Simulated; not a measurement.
# TlBr (model cell, started as wurtzite): the cell at rest

Task: relax TlBr (model cell, started as wurtzite) tightly.

Method: DFT PBEsol, scalar-relativistic, plane waves, PAW; PAW set soft_1.

This is a report of a sequence of runs, with most program output left out.

The structure was built from a prototype and need not be the compound's stable phase.

### Step 1. Starting point

It takes space group P6_3mc (No. 186, hexagonal). Conventional cell: a = 5.311 Å, b = 5.311 Å, c = 8.673 Å, α = 90.00°, β = 90.00°, γ = 120.00°. Nearest to Tl lie 4 Br at 3.25 Å. Nearest to Br lie 4 Tl at 3.25 Å. Farther neighbours and most contacts between anions are not listed.

### Step 2. A coarse first look

A quick single point on a coarse mesh tells whether the cell has a gap and how far it is from rest, which sets the k mesh and smearing that follow.

The input, input.yaml:

```yaml
crystal:
  lattice:
    - [5.31115, 0.0, 0.0]
    - [-2.65557, 4.59959, 0.0]
    - [0.0, 0.0, 8.6731]
  atoms:
    - { symbol: Tl, position: [0.333333, 0.666667, 0.0] }
    - { symbol: Tl, position: [0.666667, 0.333333, 0.5] }
    - { symbol: Br, position: [0.333333, 0.666667, 0.375] }
    - { symbol: Br, position: [0.666667, 0.333333, 0.875] }
kpoints:
  mp_grid: { grid: [6, 6, 2] }
hamiltonian:
  xc: pbesol
  pseudopotentials: { kind: paw, paw: { folder: soft_1 }, xc_functional: pbe }
scf:
  occupations: { method: gaussian, width: 0.1 }
output:
  forces: true
  stress: true
  eigenvalues: true
```

The run is started by

```
$ dft run input.yaml --threads 4 --pin off --max-ram 10240MiB --backend cpu --events-out ev --progress --plain --runs-dir out
```

Elapsed: 1.8 s, on 4 threads of Arm Neoverse V1, shared host; peak memory 0.4 GiB; 5.5 s of CPU time.

A gap read on the k-mesh alone can miss the band edges.

This step gave:

* pressure: -0.9200 GPa
* gap on the k-mesh: 3.413 eV
* volume per atom: 52.97 Å³
* direct gap on mesh: 3.628 eV

The coarse mesh shows a gap of 3.41 eV and a pressure of -0.9 GPa.

### Step 3. Relaxation

Harmonic phonons are second derivatives at a point where the forces vanish, and they are wanted at zero stress, so atoms and cell are relaxed first.

input.yaml, the sections that differ from step 2:

```yaml
kpoints:
  mp_grid: { grid: [6, 6, 4] }
scf:
  occupations: { method: gaussian, width: 0.02 }
output:
  forces: true
  stress: true
  eigenvalues: true
  write_density: true
  write_potential: true
  elf: true
  volumetric_format: npy
relax:
  adjacent_minimum: "off"
  f_tol: 0.005
  max_steps: 80
  cell: { stress_tol: 0.05 }
# crystal, hamiltonian: as in step 2
```

The job ended after 34 s (4 threads; peak memory 0.47 GiB).

Relaxation path:

```
step  energy less that of the first step (eV)  largest force component (eV/Å)  pressure (GPa)  volume (Å³)
   1                                   0.0000                          0.0096           -0.92       211.88
   2                                  -0.0405                          0.0052           -0.51       203.13
   3                                  -0.0560                          0.0104            0.12       192.79
   4                                  -0.0588                          0.0116            0.08       193.20
   5                                  -0.0655                          0.0093            0.04       193.02
   6                                  -0.0932                          0.0375           -0.19       192.53
   7                                  -0.1133                          0.0411           -0.02       187.62
   8                                  -0.1345                          0.0635            0.03       184.64
   9                                  -0.2034                          0.1276            0.08       178.09
  10                                  -0.2457                          0.0732           -0.01       175.79
  11                                  -0.2210                          0.0780            0.93       167.81
  12                                  -0.2695                          0.0114            0.01       174.36
  13                                  -0.2699                          0.0018            0.00       174.53
 14*                                  -0.2696                          0.0018            0.00       174.53
```

Relaxation steps marked * repeat the geometry before them on a plane-wave basis chosen anew for their cell, so energy and pressure can jump there. Relaxation step 11 was tried and not accepted.

Forces are held to the 12 operations that the run works with; a distortion that breaks them can't arise in this run.

```
     cell as run  before  after   change
           a (Å)   5.311  5.550   +4.5 %
           b (Å)   5.311  5.550   +4.5 %
           c (Å)   8.673  6.543  -24.6 %
volume (Å³/atom)   52.97  43.63  -17.6 %
```

The atoms that moved most (Å, as changes of fractional coordinates times the final cell):

```
atom     dx     dy      dz  length
 Tl2  0.000  0.000  -0.408   0.408
 Br3  0.000  0.000   0.408   0.408
 Br4  0.000  0.000   0.408   0.408
 Tl1  0.000  0.000  -0.408   0.408
```

Final coordinates:

```cif
data_structure
_symmetry_space_group_name_H-M 'P 1'
_symmetry_Int_Tables_number 1
_cell_length_a 5.5499
_cell_length_b 5.5499
_cell_length_c 6.5428
_cell_angle_alpha 90.000
_cell_angle_beta 90.000
_cell_angle_gamma 120.000
_cell_volume 174.53
loop_
_atom_site_label
_atom_site_type_symbol
_atom_site_fract_x
_atom_site_fract_y
_atom_site_fract_z
_atom_site_occupancy
Tl1 Tl 0.33333 0.66667 0.93770 1
Tl2 Tl 0.66667 0.33333 0.43770 1
Br3 Br 0.33333 0.66667 0.43730 1
Br4 Br 0.66667 0.33333 0.93730 1
```

This step gave:

```yaml
pressure: 0.001346 GPa
gap_on_the_k_mesh: 2.845 eV
volume_per_atom: 43.63 Å³
direct_gap_on_mesh: 2.845 eV
```

Electrostatic potential energy in the ac plane at fractional y = 0.333, with atoms of Tl and Br within 0.2 Å of it. With pseudopotentials it is smooth inside the atoms' cores, unlike the true potential.

Values in eV, 17 rows by 15 columns, each cell a mean:
```
  6   6   5   5   6   7   6  -3 -34 -44 -44 -42 -18   3   6
  6   6   5   5   6   7   6  -1 -30 -44 -44 -41 -15   3   7
  7   6   6   6   6   7   7   3 -10 -29 -33 -20  -2   5   7
  7   7   7   7   7   7   7   6   3  -1  -2   1   5   7   7
  7   7   7   7   7   7   7   7   6   5   5   6   7   7   7
  7   7   7   7   7   7   7   6   5   4   4   5   6   7   7
  7   8   8   8   7   7   6   4   0  -5  -7  -3   2   5   7
  7   7   7   7   7   7   5   0 -16 -30 -33 -24  -7   3   6
  7   7   7   7   7   6   3  -7 -32 -40 -39 -38 -21  -1   5
  7   7   7   7   7   6   3 -10 -35 -39 -38 -39 -25  -2   5
  7   7   7   7   7   6   4  -5 -27 -38 -39 -35 -16   1   5
  7   7   8   8   7   7   5   2  -8 -20 -23 -15  -3   4   6
  7   8   8   8   7   7   6   5   3   0   0   2   4   6   7
  7   7   7   7   7   7   7   7   6   5   5   6   6   7   7
  7   7   7   7   7   7   7   7   6   4   4   5   6   7   7
  7   7   6   6   7   7   7   6   0  -8 -11  -4   3   6   7
  7   6   6   6   6   7   6   2 -18 -39 -42 -31  -7   5   7
```
Columns run along a (5.5 Å; values clipped at the 3rd and 97th percentile), rows up along c (6.5 Å). Atoms in or near the plane, at fractional coordinates: Tl at (0.67, 0.44), Br at (0.67, 0.94).

ELF in the ac plane at fractional y = 0.333, with atoms of Tl and Br within 0.2 Å of it. It is the smooth field of the valence electrons, not physical close to the nuclei.

Values, 17 rows by 15 columns, each cell a mean:
```
0.09 0.15 0.26 0.22 0.11 0.16 0.54 0.84 0.78 0.19 0.04 0.49 0.86 0.75 0.33
0.08 0.15 0.25 0.21 0.11 0.15 0.53 0.83 0.82 0.34 0.17 0.61 0.86 0.74 0.32
0.06 0.11 0.18 0.16 0.08 0.11 0.43 0.76 0.86 0.83 0.79 0.86 0.83 0.65 0.24
0.04 0.05 0.08 0.07 0.04 0.06 0.25 0.56 0.74 0.80 0.82 0.78 0.67 0.43 0.13
0.02 0.02 0.02 0.02 0.02 0.02 0.07 0.18 0.30 0.37 0.39 0.34 0.25 0.13 0.04
0.02 0.03 0.05 0.04 0.02 0.02 0.04 0.08 0.13 0.17 0.17 0.15 0.11 0.06 0.02
0.04 0.12 0.20 0.17 0.08 0.04 0.10 0.23 0.32 0.37 0.38 0.35 0.29 0.17 0.05
0.08 0.24 0.39 0.34 0.16 0.08 0.18 0.36 0.43 0.36 0.32 0.40 0.41 0.29 0.10
0.11 0.33 0.50 0.44 0.22 0.11 0.23 0.41 0.34 0.11 0.07 0.21 0.41 0.34 0.14
0.12 0.35 0.52 0.46 0.24 0.11 0.24 0.42 0.29 0.06 0.06 0.14 0.40 0.35 0.15
0.10 0.30 0.47 0.41 0.20 0.10 0.21 0.40 0.39 0.20 0.14 0.29 0.42 0.33 0.13
0.07 0.20 0.32 0.28 0.13 0.06 0.15 0.32 0.41 0.41 0.40 0.42 0.38 0.25 0.08
0.03 0.08 0.12 0.11 0.05 0.03 0.06 0.16 0.24 0.28 0.29 0.27 0.21 0.11 0.04
0.01 0.02 0.03 0.02 0.02 0.02 0.03 0.08 0.13 0.16 0.17 0.15 0.11 0.06 0.02
0.02 0.03 0.04 0.03 0.02 0.03 0.12 0.32 0.49 0.58 0.60 0.54 0.42 0.23 0.07
0.05 0.07 0.12 0.10 0.06 0.08 0.33 0.67 0.81 0.86 0.87 0.85 0.76 0.54 0.18
0.07 0.13 0.22 0.18 0.09 0.13 0.48 0.80 0.87 0.70 0.60 0.81 0.86 0.70 0.28
```
Columns run along a (5.5 Å), rows up along c (6.5 Å). Atoms in or near the plane, at fractional coordinates: Tl at (0.67, 0.44), Br at (0.67, 0.94).

Valence density in the ac plane at fractional y = 0.333, with atoms of Tl and Br within 0.2 Å of it. It is the smooth field of the valence electrons, not physical close to the nuclei.

Values in e/Å³, 17 rows by 15 columns, each cell a mean:
```
0.1 0.1 0.1 0.1 0.1 0.1 0.2 0.6 1.1 0.5 0.1 0.9 0.9 0.3 0.1
0.1 0.1 0.1 0.1 0.1 0.1 0.2 0.5 1.1 0.7 0.5 1.0 0.8 0.3 0.1
0.0 0.0 0.0 0.0 0.0 0.0 0.1 0.3 0.7 1.1 1.1 0.9 0.5 0.2 0.1
0.0 0.0 0.0 0.0 0.0 0.0 0.1 0.1 0.3 0.5 0.5 0.4 0.2 0.1 0.0
0.0 0.0 0.0 0.0 0.0 0.0 0.0 0.1 0.1 0.2 0.2 0.1 0.1 0.0 0.0
0.0 0.0 0.0 0.0 0.0 0.0 0.0 0.1 0.1 0.1 0.2 0.1 0.1 0.0 0.0
0.0 0.0 0.0 0.0 0.0 0.0 0.0 0.1 0.3 0.5 0.6 0.4 0.2 0.1 0.0
0.0 0.0 0.0 0.0 0.0 0.0 0.1 0.3 1.0 2.0 2.3 1.5 0.6 0.2 0.1
0.1 0.1 0.1 0.1 0.1 0.1 0.1 0.6 2.2 4.3 4.9 3.3 1.3 0.3 0.1
0.1 0.1 0.1 0.1 0.1 0.1 0.2 0.7 2.6 5.2 6.0 3.9 1.5 0.3 0.1
0.0 0.1 0.1 0.1 0.1 0.1 0.1 0.4 1.7 3.4 3.9 2.6 1.0 0.2 0.1
0.0 0.0 0.0 0.0 0.0 0.0 0.1 0.2 0.6 1.2 1.4 0.9 0.4 0.1 0.0
0.0 0.0 0.0 0.0 0.0 0.0 0.0 0.1 0.2 0.3 0.3 0.2 0.1 0.1 0.0
0.0 0.0 0.0 0.0 0.0 0.0 0.0 0.0 0.1 0.1 0.1 0.1 0.1 0.0 0.0
0.0 0.0 0.0 0.0 0.0 0.0 0.0 0.1 0.2 0.2 0.3 0.2 0.1 0.1 0.0
0.0 0.0 0.0 0.0 0.0 0.0 0.1 0.2 0.4 0.7 0.8 0.6 0.3 0.1 0.0
0.0 0.0 0.0 0.0 0.0 0.1 0.1 0.4 0.9 1.1 1.1 1.1 0.7 0.2 0.1
```
Columns run along a (5.5 Å), rows up along c (6.5 Å). Atoms in or near the plane, at fractional coordinates: Tl at (0.67, 0.44), Br at (0.67, 0.94).

In this step the volume went from 52.97 to 43.63 Å³/atom.

### Step 4. Relaxation

The relaxation is repeated from its end on the same settings, as a check that it has come to rest.

input.yaml, the sections that differ from step 3:

```yaml
crystal:
  lattice:
    - [5.5499119482, -3.0165e-06, 0.0]
    - [-2.7749533617, 4.8063662441, 0.0]
    - [0.0, 0.0, 6.5427664027]
  atoms:
    - { symbol: Tl, position: [0.3333333333, 0.6666666667, -0.0623033027] }
    - { symbol: Tl, position: [0.6666666667, 0.3333333333, 0.4376966973] }
    - { symbol: Br, position: [0.3333333333, 0.6666666667, 0.4373033027] }
    - { symbol: Br, position: [0.6666666667, 0.3333333333, 0.9373033027] }
# kpoints, hamiltonian, scf, output, relax: as in step 3
```

Wall time 4.7 s (4 threads); peak memory 0.43 GiB; 17 s of CPU time.

Little changed from the start: no atom moved by 0.005 Å and no cell edge by 0.1 %.

This step gave:

| Quantity | Value |
| --- | --- |
| pressure | 0.001347 GPa |

ELF in the ac plane at fractional y = 0.333, with atoms of Tl and Br within 0.2 Å of it. It is the smooth field of the valence electrons, not physical close to the nuclei.

Values, 17 rows by 15 columns, each cell a mean:
```
0.09 0.15 0.26 0.22 0.11 0.16 0.54 0.84 0.78 0.19 0.04 0.49 0.86 0.75 0.33
0.08 0.15 0.25 0.21 0.11 0.15 0.53 0.83 0.82 0.34 0.17 0.61 0.86 0.74 0.32
0.06 0.11 0.18 0.16 0.08 0.11 0.43 0.76 0.86 0.83 0.79 0.86 0.83 0.65 0.24
0.04 0.05 0.08 0.07 0.04 0.06 0.25 0.56 0.74 0.80 0.82 0.78 0.67 0.43 0.13
0.02 0.02 0.02 0.02 0.02 0.02 0.07 0.18 0.30 0.37 0.39 0.34 0.25 0.13 0.04
0.02 0.03 0.05 0.04 0.02 0.02 0.04 0.08 0.13 0.17 0.17 0.15 0.11 0.06 0.02
0.04 0.12 0.20 0.17 0.08 0.04 0.10 0.23 0.32 0.37 0.38 0.35 0.29 0.17 0.05
0.08 0.24 0.39 0.34 0.16 0.08 0.18 0.36 0.43 0.36 0.32 0.40 0.41 0.29 0.10
0.11 0.33 0.50 0.44 0.22 0.11 0.23 0.41 0.34 0.11 0.07 0.21 0.41 0.34 0.14
0.12 0.35 0.52 0.46 0.24 0.11 0.24 0.42 0.29 0.06 0.06 0.14 0.40 0.35 0.15
0.10 0.30 0.47 0.41 0.20 0.10 0.21 0.40 0.39 0.20 0.14 0.29 0.42 0.33 0.13
0.07 0.20 0.32 0.28 0.13 0.06 0.15 0.32 0.41 0.41 0.40 0.42 0.38 0.25 0.08
0.03 0.08 0.12 0.11 0.05 0.03 0.06 0.16 0.24 0.28 0.29 0.27 0.21 0.11 0.04
0.01 0.02 0.03 0.02 0.02 0.02 0.03 0.08 0.13 0.16 0.17 0.15 0.11 0.06 0.02
0.02 0.03 0.04 0.03 0.02 0.03 0.12 0.32 0.49 0.58 0.60 0.54 0.42 0.23 0.07
0.05 0.07 0.12 0.10 0.06 0.08 0.33 0.67 0.81 0.86 0.87 0.85 0.76 0.54 0.18
0.07 0.13 0.22 0.18 0.09 0.13 0.48 0.80 0.87 0.70 0.60 0.81 0.86 0.70 0.28
```
Columns run along a (5.5 Å), rows up along c (6.5 Å). Atoms in or near the plane, at fractional coordinates: Tl at (0.67, 0.44), Br at (0.67, 0.94).

Valence density in the ac plane at fractional y = 0.333, with atoms of Tl and Br within 0.2 Å of it. It is the smooth field of the valence electrons, not physical close to the nuclei.

Values in e/Å³, 17 rows by 15 columns, each cell a mean:
```
0.1 0.1 0.1 0.1 0.1 0.1 0.2 0.6 1.1 0.5 0.1 0.9 0.9 0.3 0.1
0.1 0.1 0.1 0.1 0.1 0.1 0.2 0.5 1.1 0.7 0.5 1.0 0.8 0.3 0.1
0.0 0.0 0.0 0.0 0.0 0.0 0.1 0.3 0.7 1.1 1.1 0.9 0.5 0.2 0.1
0.0 0.0 0.0 0.0 0.0 0.0 0.1 0.1 0.3 0.5 0.5 0.4 0.2 0.1 0.0
0.0 0.0 0.0 0.0 0.0 0.0 0.0 0.1 0.1 0.2 0.2 0.1 0.1 0.0 0.0
0.0 0.0 0.0 0.0 0.0 0.0 0.0 0.1 0.1 0.1 0.2 0.1 0.1 0.0 0.0
0.0 0.0 0.0 0.0 0.0 0.0 0.0 0.1 0.3 0.5 0.6 0.4 0.2 0.1 0.0
0.0 0.0 0.0 0.0 0.0 0.0 0.1 0.3 1.0 2.0 2.3 1.5 0.6 0.2 0.1
0.1 0.1 0.1 0.1 0.1 0.1 0.1 0.6 2.2 4.3 4.9 3.3 1.3 0.3 0.1
0.1 0.1 0.1 0.1 0.1 0.1 0.2 0.7 2.6 5.2 6.0 3.9 1.5 0.3 0.1
0.0 0.1 0.1 0.1 0.1 0.1 0.1 0.4 1.7 3.4 3.9 2.6 1.0 0.2 0.1
0.0 0.0 0.0 0.0 0.0 0.0 0.1 0.2 0.6 1.2 1.4 0.9 0.4 0.1 0.0
0.0 0.0 0.0 0.0 0.0 0.0 0.0 0.1 0.2 0.3 0.3 0.2 0.1 0.1 0.0
0.0 0.0 0.0 0.0 0.0 0.0 0.0 0.0 0.1 0.1 0.1 0.1 0.1 0.0 0.0
0.0 0.0 0.0 0.0 0.0 0.0 0.0 0.1 0.2 0.2 0.3 0.2 0.1 0.1 0.0
0.0 0.0 0.0 0.0 0.0 0.0 0.1 0.2 0.4 0.7 0.8 0.6 0.3 0.1 0.0
0.0 0.0 0.0 0.0 0.0 0.1 0.1 0.4 0.9 1.1 1.1 1.1 0.7 0.2 0.1
```
Columns run along a (5.5 Å), rows up along c (6.5 Å). Atoms in or near the plane, at fractional coordinates: Tl at (0.67, 0.44), Br at (0.67, 0.94).

Electrostatic potential energy in the ac plane at fractional y = 0.333, with atoms of Tl and Br within 0.2 Å of it. With pseudopotentials it is smooth inside the atoms' cores, unlike the true potential.

Values in eV, 17 rows by 15 columns, each cell a mean:
```
  6   6   5   5   6   7   6  -3 -34 -44 -44 -42 -18   3   6
  6   6   5   5   6   7   6  -1 -30 -44 -44 -41 -15   3   7
  7   6   6   6   6   7   7   3 -10 -29 -33 -20  -2   5   7
  7   7   7   7   7   7   7   6   3  -1  -2   1   5   7   7
  7   7   7   7   7   7   7   7   6   5   5   6   7   7   7
  7   7   7   7   7   7   7   6   5   4   4   5   6   7   7
  7   8   8   8   7   7   6   4   0  -5  -7  -3   2   5   7
  7   7   7   7   7   7   5   0 -16 -30 -33 -24  -7   3   6
  7   7   7   7   7   6   3  -7 -32 -40 -39 -38 -21  -1   5
  7   7   7   7   7   6   3 -10 -35 -39 -38 -39 -25  -2   5
  7   7   7   7   7   6   4  -5 -27 -38 -39 -35 -16   1   5
  7   7   8   8   7   7   5   2  -8 -20 -23 -15  -3   4   6
  7   8   8   8   7   7   6   5   3   0   0   2   4   6   7
  7   7   7   7   7   7   7   7   6   5   5   6   6   7   7
  7   7   7   7   7   7   7   7   6   4   4   5   6   7   7
  7   7   6   6   7   7   7   6   0  -8 -11  -4   3   6   7
  7   6   6   6   6   7   6   2 -18 -39 -42 -31  -7   5   7
```
Columns run along a (5.5 Å; values clipped at the 3rd and 97th percentile), rows up along c (6.5 Å). Atoms in or near the plane, at fractional coordinates: Tl at (0.67, 0.44), Br at (0.67, 0.94).

In this step the volume went from 43.63 to 43.63 Å³/atom.

### Step 5. Tight relaxation, k-mesh 6×6×4

Phonons need a cell at rest on their own settings, so the relaxation is repeated with tight tolerances on forces and stress, using the mesh and the filling of the phonon run that follows.

input.yaml, the sections that differ from step 4:

```yaml
scf:
  occupations: { method: fixed }
output:
  forces: true
  stress: true
  eigenvalues: true
relax:
  adjacent_minimum: "off"
  f_tol: 0.001
  max_steps: 60
  cell: { stress_tol: 0.01 }
# crystal, kpoints, hamiltonian: as in step 4
```

Elapsed: 7.8 s, on 4 threads; peak memory 0.42 GiB.

Little changed from the start: no atom moved by 0.005 Å and no cell edge by 0.1 %.

This step gave:

```yaml
pressure: 2.12e-4 GPa
gap_on_the_k_mesh: 2.844 eV
volume_per_atom: 43.64 Å³
direct_gap_on_mesh: 2.844 eV
```

The largest force component left is 0.14 meV/Å and the pressure is 0.000 GPa, within the tolerances set. The cell now holds 43.64 Å³/atom. Within 0.01 Å the structure now has space group P6_3/mmc, not the P6_3mc of the start.

(Continued in part 2 of 2.)

[Logs are printed without paths, hosts, clocks, repeated set-up lines and the standing remarks that a program may print on its own settings, such as how far it seeks lower states.]

[Hosts, paths, dates, database ids (printed as entryN), source tags and the programs' standing remarks are cut or masked in the printed files.]
